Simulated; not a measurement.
# Interface layers in Mg/MoSe2/Mg, part 5 of 7

What does a monolayer at the interface do to tunnelling in Mg/MoSe2/Mg? Both electrodes are Mg hcp(0001); the barrier is MoSe2 2H layers (two layers in the relaxed core). In the first transport cell, after relaxation, the nearest pair of electrode and barrier is Mg–Se at 2.71 Å, along the normal, at the lower face and Mg–Se at 2.70 Å, along the normal, at the upper one. Added layers are forced onto the same net, whatever their own spacing. All share a net of side 3.3 Å, which strains the lower electrode by +3.5 % and the barrier by +0.0 %, against typed lattice constants near PBE's. The first steps treat the bulk electrodes alone.

PBE+D3(BJ) DFT, plane waves, PAW files (the session's first sound run).

So far, transmission at the Fermi level (a spin, zone mean): step 4 (T(E) of the junction, inserted clean, atomic planes in the barrier 6) 0.0696; step 5 (conductance, inserted clean, atomic planes in the barrier 6) 0.0627.

### Step 7. T(E) of the junction, inserted 2 monolayer of Hf at the left face, gap between the electrodes 20.06 Å

This step: PBE DFT, plane waves, PAW files; ballistic transmission by layer matching between semi-infinite leads.

System of this step: Mg/2 monolayer of Hf/MoSe2/Mg. The cell holds 30 atoms: 22 Mg, 2 Hf, 4 Se and 2 Mo. Its edges and angles: a = 3.300 Å, b = 3.300 Å, c = 83.586 Å, α = 90.0°, β = 90.0°, γ = 120.0°. Regions: left electrode, 11 atoms (11 Mg); barrier, 8 atoms (2 Hf, 4 Se and 2 Mo); right electrode, 11 atoms (11 Mg). Vacuum lies along c.

A wide window again for the changed junction, to set beside the clean one.

input.yaml reads:

```yaml
crystal:
  lattice:
    - [3.3, 0.0, 0.0]
    - [-1.65, 2.8578838325, 0.0]
    - [0.0, 0.0, 83.5863686091]
  atoms:
    - { symbol: Mg, position: [0.0, 0.0, 0.0837457126] }
    - { symbol: Mg, position: [0.33333333, 0.66666667, 0.1134046697] }
    - { symbol: Mg, position: [0.0, 0.0, 0.1430636268] }
    - { symbol: Mg, position: [0.33333333, 0.66666667, 0.172722584] }
    - { symbol: Mg, position: [0.0, 0.0, 0.2023815411] }
    - { symbol: Mg, position: [0.33333333, 0.66666667, 0.2320404983] }
    - { symbol: Mg, position: [0.0, 0.0, 0.2616994554] }
    - { symbol: Mg, position: [0.33333333, 0.66666667, 0.2913584125] }
    - { symbol: Mg, position: [0.0, 0.0, 0.3210173697] }
    - { symbol: Mg, position: [0.33333333, 0.66666667, 0.3506763268] }
    - { symbol: Mg, position: [0.0, 0.0, 0.3804730681] }
    - { symbol: Hf, position: [0.33333333, 0.66666667, 0.4109181764] }
    - { symbol: Hf, position: [0.0, 0.0, 0.438883154] }
    - { symbol: Se, position: [0.0, 0.0, 0.4718500581] }
    - { symbol: Mo, position: [0.66666667, 0.33333333, 0.4921982906] }
    - { symbol: Se, position: [0.0, 0.0, 0.5120557739] }
    - { symbol: Se, position: [0.66666667, 0.33333333, 0.5482711407] }
    - { symbol: Mo, position: [0.0, 0.0, 0.5682353593] }
    - { symbol: Se, position: [0.66666667, 0.33333333, 0.5883057708] }
    - { symbol: Mg, position: [0.66666667, 0.33333333, 0.6204182741] }
    - { symbol: Mg, position: [0.0, 0.0, 0.6493236732] }
    - { symbol: Mg, position: [0.66666667, 0.33333333, 0.6789826303] }
    - { symbol: Mg, position: [0.0, 0.0, 0.7086415875] }
    - { symbol: Mg, position: [0.66666667, 0.33333333, 0.7383005446] }
    - { symbol: Mg, position: [0.0, 0.0, 0.7679595017] }
    - { symbol: Mg, position: [0.66666667, 0.33333333, 0.7976184589] }
    - { symbol: Mg, position: [0.0, 0.0, 0.827277416] }
    - { symbol: Mg, position: [0.66666667, 0.33333333, 0.8569363732] }
    - { symbol: Mg, position: [0.0, 0.0, 0.8865953303] }
    - { symbol: Mg, position: [0.66666667, 0.33333333, 0.9162542874] }
kpoints:
  mp_grid: { grid: [12, 12, 1] }
scf:
  occupations: { method: fermi_dirac, width: 0.1 }
  max_iter: 150
hamiltonian:
  xc: pbe
output:
  transmission:
    kmesh: [12, 12]
    e_range: [-4, 2]
    de: 0.1
    leads: [[4, 6], [24, 26]]
  dos: { projected: true, e_range: [-6, 5], de: 0.05 }
  write_potential: true
  write_density: true
  volumetric_format: npy
  elf: true
```

Command:

```console
$ dft run input.yaml --threads 4 --pin off --max-ram 10240MiB --backend cpu --events-out ev --progress --plain --runs-dir out
```

Numbers of over 12 decimals in the logs are rounded to 6 here.

What it wrote:

```text
[...]
Crystal: 30 atoms, lattice volume = 788.304 Å³
Basis set: ecut = 420 eV, 15699 PW (Γ)
Bands: 219, of which v1, the nominal top of the filled ones, is band 182 counted from 1 (181 counted from 0)
Symmetry: 6 space group operations
[...]
k-points: 19 of 144 (time reversal used)
[...]
SCF iter   1: F=—  HF=-105557.596752 eV  |F-HF|=—  |Δ(HF+E_count)|=         —  Δρ=6.26e-3  dr2=4.21e1  ethr=1.77e-3  ⟨swp⟩=7.2  Hψ=16412  notcnv=0  defer=49
[...]
SCF iter  10: F=-105557.311487 eV  HF=-105557.311487 eV  |F-HF|=4.98e-8  |Δ(HF+E_count)|=   1.80e-8  Δρ=1.40e-6  dr2=5.86e-8  ethr=2.75e-11  ⟨swp⟩=11.3  Hψ=16867  notcnv=0
SCF 1 converged in 10 iterations: F = -105557.311487 eV  dr2 = 5.86e-8
[...]
transmission: 158 of 1520 steps passed
transmission: 310 of 1520 steps passed
[...]
transmission: 1520 of 1520 steps passed
[...]
SCF converged after 10 iterations
Free energy (F): -105557.311487 eV
[...]
Internal energy: -105556.882083 eV  (E = F + TS)
E sigma→0 (E₀):  -105557.096785 eV
Entropy (-TS):   -0.429404 eV (-14.313 meV/atom)
Fermi energy:    6.247477 eV
[...]
--- Band table (eV; the first three rows and the last of 19) ---
  k-point 0: bands = [... 178 lower, 5.0337, 5.2926, 5.4911, 5.9815, 6.5660, 6.9439, 7.2758, 7.2758, ... 33 higher]
  k-point 1: bands = [... 178 lower, 5.1446, 5.3773, 5.4007, 6.0446, 6.6528, 6.9839, 6.9983, 7.1140, ... 33 higher]
  k-point 2: bands = [... 178 lower, 5.1571, 5.4624, 5.6817, 6.1477, 6.3286, 6.5696, 6.9469, 6.9928, ... 33 higher]
  k-point 18: bands = [... 178 lower, 5.9149, 5.9247, 5.9995, 6.0040, 6.0206, 6.1052, 6.1683, 6.2261, ... 33 higher]
--- Transmission ---
  basis      : 85 plane waves across, 80 finite elements along
  points     : 19, standing for a mesh of 12 x 12
[...]
channels       : 9.236111e-1 a spin
[...]
slowest decay  : 0.0344 /Å at (0.2500, 0.0000)
[...]
channels       : 9.236111e-1 a spin
[...]
slowest decay  : 0.0334 /Å at (0.2500, 0.0000)
  junction   : crystal 0 to crystal 1, 18.85 to 61.17 Å
    transmission   : 1.498624e-2 a spin
[...]
```

It took 3.7 min on 4 threads of Arm Neoverse V2, shared host; peak memory 5.5 GiB; 15 min of CPU time.

Numbers from this step:

| Property | Result |
| --- | --- |
| free energy | -105557.3115 eV |
| Fermi energy | 6.247 eV |
| transmission at the Fermi level (a spin, zone mean) | 0.01499 |
| channels of the lower lead | 0.9236 |
| channels of the upper lead | 0.9236 |
| potential step in the lower lead | 45.9 meV |
| potential step in the upper lead | 5.3 meV |

One spin. Table of transmission, zone mean by energy, zero at the Fermi level:

energy (eV), transmission, zone mean and a bar:
```
    -4.00      0.223 ############################
    -3.80      0.147 ##################
    -3.60      0.132 ################
    -3.40      0.167 #####################
    -3.20      0.103 #############
    -3.00      0.182 #######################
    -2.80      0.123 ###############
    -2.60      0.044 #####
    -2.30      0.046 ######
    -2.10      0.009 #
    -1.90      0.014 ##
    -1.70      0.012 #
    -1.50      0.009 #
    -1.30      0.020 ##
    -1.10      0.000 
    -0.90      0.006 #
    -0.70      0.020 ##
    -0.50      0.006 #
    -0.30      0.008 #
    -0.10      0.014 ##
     0.00      0.015 ##
     0.10      0.009 #
     0.30      0.005 #
     0.60      0.089 ###########
     0.80      0.197 #########################
     1.00      0.241 ##############################
     1.20      0.167 #####################
     1.30      0.223 ############################
     1.40      0.163 ####################
     1.50      0.185 #######################
     1.60      0.166 #####################
     1.80      0.071 #########
     2.00      0.138 #################
```

One spin. Open channels, zone mean against energy, zero at the Fermi level:

```csv
energy (eV),lower lead,upper lead
-4.00,0.590,0.590
-3.70,0.590,0.590
-3.40,0.674,0.674
-3.10,0.757,0.757
-2.90,0.840,0.840
-2.60,0.840,0.840
-2.30,0.861,0.861
-2.00,1.01,1.01
-1.70,1.05,1.05
-1.40,1.13,1.13
-1.10,1.04,1.08
-0.90,0.903,0.903
-0.60,0.792,0.792
-0.30,1.05,1.05
0.00,0.924,0.924
0.30,0.854,0.938
0.60,1.31,1.31
0.90,1.23,1.23
1.10,1.35,1.35
1.40,1.38,1.38
1.70,1.34,1.38
2.00,1.51,1.51
```

Transmission over k1 and k2. At 0.0000 eV from the Fermi level; zeros and values more than six decades under the largest are shown at that floor.

log10 of the mean of each cell; the least values stand at a floor. Values, 12 rows by 12 columns:
```
-2.7 -2.4 -2.6 -2.2 -2.2 -2.6 -2.4 -2.7 -2.8 -6.2 -6.2 -2.8
-6.2 -2.6 -2.0 -1.6 -1.3 -1.6 -2.0 -2.6 -6.2 -6.2 -0.2 -6.2
-3.4 -2.2 -1.6 -6.2 -6.2 -6.2 -6.2 -1.6 -2.2 -3.4 -6.2 -6.2
-6.2 -2.2 -1.3 -6.2 -3.4 -4.2 -3.4 -6.2 -1.3 -2.2 -6.2 -2.8
-2.7 -2.6 -1.6 -6.2 -4.2 -6.2 -6.2 -4.2 -6.2 -1.6 -2.6 -2.7
-2.8 -2.4 -2.0 -6.2 -3.4 -6.2 -6.2 -6.2 -3.4 -6.2 -2.0 -2.4
-2.7 -2.7 -2.6 -1.6 -6.2 -4.2 -6.2 -6.2 -4.2 -6.2 -1.6 -2.6
-6.2 -2.8 -6.2 -2.2 -1.3 -6.2 -3.4 -4.2 -3.4 -6.2 -1.3 -2.2
-3.4 -6.2 -6.2 -3.4 -2.2 -1.6 -6.2 -6.2 -6.2 -6.2 -1.6 -2.2
-6.2 -6.2 -0.2 -6.2 -6.2 -2.6 -2.0 -1.6 -1.3 -1.6 -2.0 -2.6
-2.7 -2.8 -6.2 -6.2 -2.8 -2.7 -2.4 -2.6 -2.2 -2.2 -2.6 -2.4
-2.8 -2.7 -6.2 -3.4 -6.2 -2.7 -2.8 -2.7 -6.2 -3.4 -6.2 -2.7
```
Columns: k1 (b1) from -0.5 to 0.417; rows upwards: k2 (b2) from -0.5 to 0.417.

Open channels of the lower lead over k1 and k2. At 0.0000 eV from the Fermi level.

Ten even steps from '0' (0.00) to '9' (3.00):
```
663333666006
033333330090
333000033300
033033303306
633033330336
663033333036
663303333033
060330333033
300333000033
009003333333
660066633336
660306660306
```
Columns: k1 (b1) from -0.5 to 0.417; rows upwards: k2 (b2) from -0.5 to 0.417.

Projected DOS an atom over height of the atomic layer and energy from the Fermi level. Layers: Mg Mg Mg Mg Mg Mg Mg Mg Mg Mg Mg Hf Hf Se Mo Se Se Mo Se Mg Mg Mg Mg Mg Mg Mg Mg Mg Mg Mg; projections on atoms miss part of the total, and the computed bands can run out at the top of the range; a column is the mean of 2 neighbouring layers, the last of those left over.

Ten even steps from '_' (0.00 states/eV) to '@' (1.53 states/eV), each cell a mean:
```
__________....________________
__________..::________________
__________....________________
__________----..______________
__________::--==--..__________
__________::--++++..__________
__________==++%%**..__________
__________**####@@::__________
..____..__++**##@@::________..
____..____--++::::..__________
__________--==..______________
....__....==--..____..........
..........++----..............
..........----####::..........
::........--==++++::..::....::
..........--==****--....::..::
..........::--****--..........
..........::--**++--..........
............--==++::..........
..............::--::..........
............++++++++..........
__........__::==--::........__
```
Columns: height of the atomic layer (Å) from 8.24 to 75.3 (not evenly spaced); rows upwards: energy from the Fermi level (eV) from -6 to 5.

Valence density in the ca plane at fractional y = 0.000, with atoms of Mg and Hf and Se and Mo within 0.2 Å of it. It is the smooth field of the valence electrons, not physical close to the nuclei.

Ten steps, logarithmic in the rise over the least value, from '0' (0 e/Å³) to '9' (32 e/Å³), each cell a mean:
```
00027851000000000488400000000258984112588521
00002310000000000133100000000135652001244311
00000000000000000000000001100012210000111111
00000000000000000000000012210000000000000011
00000000000000000000000012210000000000000011
00000000000000000000000011110001110000011111
00001100000000000011000000100023431001233211
00015640000000000266200000000147863112466421
00038961000000000599500000000269985112699621
```
Columns run along c (16.0 Å, from fractional 0.30 to 0.49 of the cell), rows up along a (3.3 Å). Atoms in or near the plane, at fractional coordinates: Mg at (0.32, 0.00), Mg at (0.38, 0.00), Hf at (0.44, 0.00), Se at (0.47, 0.00).

Electrostatic potential energy in the ca plane at fractional y = 0.000, with atoms of Mg and Hf and Se and Mo within 0.2 Å of it. With pseudopotentials it is smooth inside the atoms' cores, unlike the true potential.

Ten even steps from '0' (-41 eV) to '9' (9 eV), each cell a mean:
```
27999999974111268757755899856765899999971000
68999999986322589865557888865557999999985102
89998778898766899987788888887789999998888667
99987667899988999999998766889999999987789989
99987667899999999999998766789999999987789999
99998777899878899998888877888899999988888888
78999888987544689976568888876568999999986434
47999999985111378756656899855656999999973000
17999999973121268657765899757875899999961000
```
Columns run along c (16.0 Å, from fractional 0.39 to 0.58 of the cell; values clipped at the 3rd and 97th percentile), rows up along a (3.3 Å). Atoms in or near the plane, at fractional coordinates: Hf at (0.44, 0.00), Se at (0.47, 0.00), Se at (0.51, 0.00), Mo at (0.57, 0.00).

ELF in the ca plane at fractional y = 0.000, with atoms of Mg and Hf and Se and Mo within 0.2 Å of it. It is the smooth field of the valence electrons, not physical close to the nuclei.

Ten even steps from '0' (0.05) to '9' (0.84), each cell a mean:
```
76114340377777740344306767885269996159843774
76301210466556751022026533354137873148988873
56521014664213564100254211112212321125788742
35655456641001466544553112211443222211234311
25665566641000366555552113211454323210112211
46642235652002565322453111112321111123566521
66410002565445663000035321233224641137888862
76213430377667750244216655674259995159966874
76123241277777740433306878995279997269822674
```
Columns run along c (16.0 Å, from fractional 0.30 to 0.49 of the cell), rows up along a (3.3 Å). Atoms in or near the plane, at fractional coordinates: Mg at (0.32, 0.00), Mg at (0.38, 0.00), Hf at (0.44, 0.00), Se at (0.47, 0.00).

At the Fermi level the transmission is 0.015, as a zone mean for one spin on this coarse mesh. In the worse lead the potential repeats within 46 meV, which the program flags as too much for a lead, so G carries that doubt.

### Step 8. Conductance, inserted 2 monolayer of Hf at the left face, gap between the electrodes 20.06 Å

The conductance of the changed junction, on the mesh and energies of the first conductance run.

input.yaml, as its differences from that of step 7:

```diff
@@ -45,10 +45,5 @@
   transmission:
-    kmesh: [12, 12]
-    e_range: [-4, 2]
-    de: 0.1
+    kmesh: [30, 30]
+    e_range: [-0.26, 0.27]
+    de: 0.0375
     leads: [[4, 6], [24, 26]]
-  dos: { projected: true, e_range: [-6, 5], de: 0.05 }
-  write_potential: true
-  write_density: true
-  volumetric_format: npy
-  elf: true
```

What it wrote:

```text
[...]
Crystal: 30 atoms, lattice volume = 788.304 Å³
Basis set: ecut = 420 eV, 15699 PW (Γ)
Bands: 219, of which v1, the nominal top of the filled ones, is band 182 counted from 1 (181 counted from 0)
Symmetry: 6 space group operations
[...]
k-points: 19 of 144 (time reversal used)
[...]
SCF iter   1: F=—  HF=-105557.596752 eV  |F-HF|=—  |Δ(HF+E_count)|=         —  Δρ=6.26e-3  dr2=4.21e1  ethr=1.77e-3  ⟨swp⟩=7.2  Hψ=16412  notcnv=0  defer=49
[...]
SCF iter  10: F=-105557.311487 eV  HF=-105557.311487 eV  |F-HF|=4.98e-8  |Δ(HF+E_count)|=   1.80e-8  Δρ=1.40e-6  dr2=5.86e-8  ethr=2.75e-11  ⟨swp⟩=11.3  Hψ=16867  notcnv=0
SCF 1 converged in 10 iterations: F = -105557.311487 eV  dr2 = 5.86e-8
[...]
transmission: 689 of 6825 steps passed
transmission: 1368 of 6825 steps passed
[...]
transmission: 6825 of 6825 steps passed
SCF converged after 10 iterations
Free energy (F): -105557.311487 eV
[...]
Internal energy: -105556.882083 eV  (E = F + TS)
E sigma→0 (E₀):  -105557.096785 eV
Entropy (-TS):   -0.429404 eV (-14.313 meV/atom)
Fermi energy:    6.247477 eV
[...]
--- Band table (eV; the first three rows and the last of 19) ---
  k-point 0: bands = [... 178 lower, 5.0337, 5.2926, 5.4911, 5.9815, 6.5660, 6.9439, 7.2758, 7.2758, ... 33 higher]
  k-point 1: bands = [... 178 lower, 5.1446, 5.3773, 5.4007, 6.0446, 6.6528, 6.9839, 6.9983, 7.1140, ... 33 higher]
  k-point 2: bands = [... 178 lower, 5.1571, 5.4624, 5.6817, 6.1477, 6.3286, 6.5696, 6.9469, 6.9928, ... 33 higher]
  k-point 18: bands = [... 178 lower, 5.9149, 5.9247, 5.9995, 6.0040, 6.0206, 6.1052, 6.1683, 6.2261, ... 33 higher]
--- Transmission ---
  basis      : 85 plane waves across, 75 finite elements along
  points     : 91, standing for a mesh of 30 x 30
[...]
filled         : 9.4 meV under the level at which it is neutral
    channels       : 9.144444e-1 a spin
[...]
slowest decay  : 0.0095 /Å at (0.1000, 0.1000)
[...]
filled         : 22.0 meV under the level at which it is neutral
    channels       : 9.144444e-1 a spin
[...]
slowest decay  : 0.0117 /Å at (0.2667, 0.0000)
  junction   : crystal 0 to crystal 1, 18.85 to 61.17 Å
    transmission   : 1.462526e-2 a spin
[...]
resistance     : 1.0691e-1 Ω µm² beyond half of each lead's own
```

It took 4.2 min on 4 threads; peak memory 4.7 GiB.

Numbers from this step:

- transmission at the Fermi level (a spin, zone mean): 0.01463
- channels of the lower lead: 0.9144
- channels of the upper lead: 0.9144
- ballistic conductance of the lower lead: 7.31e14 S/m²
- junction conductance: 9.24e12 S/m²
- error estimates by source, in the log's order: 0.6, 0.3, 24.1, 73, 10 %
- resistance-area product beyond the leads: 0.1069 Ω um²

One spin. The transmission, zone mean by energy, zero at the Fermi level:

```
energy (eV)  transmission, zone mean
     -0.260                  0.00950
     -0.223                   0.0133
     -0.185                   0.0100
     -0.147                   0.0155
     -0.110                   0.0127
     -0.072                   0.0121
     -0.035                   0.0115
      0.003                   0.0146
      0.040                  0.00569
      0.077                  0.00946
      0.115                  0.00679
      0.152                  0.00766
      0.190                   0.0162
      0.228                  0.00912
      0.265                  0.00712
```

One spin. The open channels, zone mean by energy, zero at the Fermi level:

```
energy (eV)  lower lead  upper lead
     -0.260       0.768       0.754
     -0.223       0.834       0.821
     -0.185       0.848       0.848
     -0.147       0.848       0.861
     -0.110       0.861       0.861
     -0.072       0.888       0.861
     -0.035       0.848       0.861
      0.003       0.914       0.914
      0.040       0.863       0.908
      0.077       0.903       0.903
      0.115       0.903       0.903
      0.152       0.917       0.903
      0.190       0.943       0.943
      0.228       0.937       0.937
      0.265       0.963       0.937
```

Transmission over k1 and k2. At 0.0025 eV from the Fermi level; zeros and values more than six decades under the largest are shown at that floor.

log10 of the mean of each cell; the least values stand at a floor. Values, 12 rows by 16 columns:
```
-2.6 -2.5 -3.0 -2.7 -2.4 -2.4 -2.8 -2.6 -2.6 -2.7 -2.6 -2.8 -2.0 -1.9 -2.6 -2.9
-2.5 -2.9 -2.2 -2.0 -1.7 -1.5 -1.7 -2.1 -2.2 -2.7 -2.5 -2.9 -1.2 -0.4 -1.2 -2.7
-3.0 -2.4 -1.9 -1.3 -1.5 -6.1 -2.5 -1.4 -1.7 -1.6 -2.2 -2.7 -1.8 -0.9 -1.0 -2.3
-3.0 -2.2 -1.5 -1.6 -6.1 -4.0 -4.4 -4.4 -4.0 -1.8 -1.6 -1.7 -2.5 -3.1 -2.5 -2.7
-2.5 -2.6 -1.7 -1.7 -6.1 -4.3 -4.8 -5.1 -4.4 -4.6 -5.8 -1.7 -1.7 -2.7 -2.5 -2.9
-2.7 -2.7 -2.1 -1.4 -6.1 -3.9 -4.9 -6.1 -6.1 -5.0 -4.0 -2.2 -1.6 -2.0 -2.5 -2.7
-2.8 -2.5 -2.7 -1.8 -1.4 -5.2 -4.4 -5.0 -6.1 -6.1 -4.4 -4.7 -1.8 -1.4 -2.5 -2.6
-2.4 -2.7 -2.4 -2.6 -1.8 -1.7 -6.1 -4.4 -3.9 -4.5 -3.9 -4.3 -6.1 -1.6 -1.9 -2.8
-3.1 -2.6 -3.5 -2.7 -2.5 -1.8 -1.6 -1.5 -6.1 -6.1 -6.1 -6.1 -1.9 -1.4 -1.8 -2.6
-3.2 -1.5 -0.5 -0.7 -2.7 -2.9 -2.5 -1.8 -1.6 -1.4 -1.7 -1.5 -1.4 -1.7 -2.4 -2.8
-2.3 -2.7 -1.3 -0.8 -3.0 -2.4 -2.5 -2.6 -2.4 -2.4 -1.9 -1.8 -2.1 -2.4 -2.6 -2.6
-2.8 -2.7 -2.4 -2.6 -2.9 -2.6 -2.5 -2.8 -2.6 -2.7 -2.5 -2.8 -2.8 -2.9 -2.4 -2.7
```
Columns: k1 (b1) from -0.5 to 0.467; rows upwards: k2 (b2) from -0.5 to 0.467.

G = 9.2e12 S/m² (1/G = 0.108 Ω µm²), 0.18 times the clean junction. The largest error estimate is 73 %, from the leads' potential steps. In the worse lead the potential repeats within 46 meV, which the program flags as too much for a lead, so G carries that doubt.

[end of part 5 of 7]

[Logs are printed without paths, hosts, clocks, repeated set-up lines and the standing remarks that a program may print on its own settings, such as how far it seeks lower states.]

[Hosts, paths, dates, database ids (printed as entryN), source tags and the programs' standing remarks are cut or masked in the printed files.]
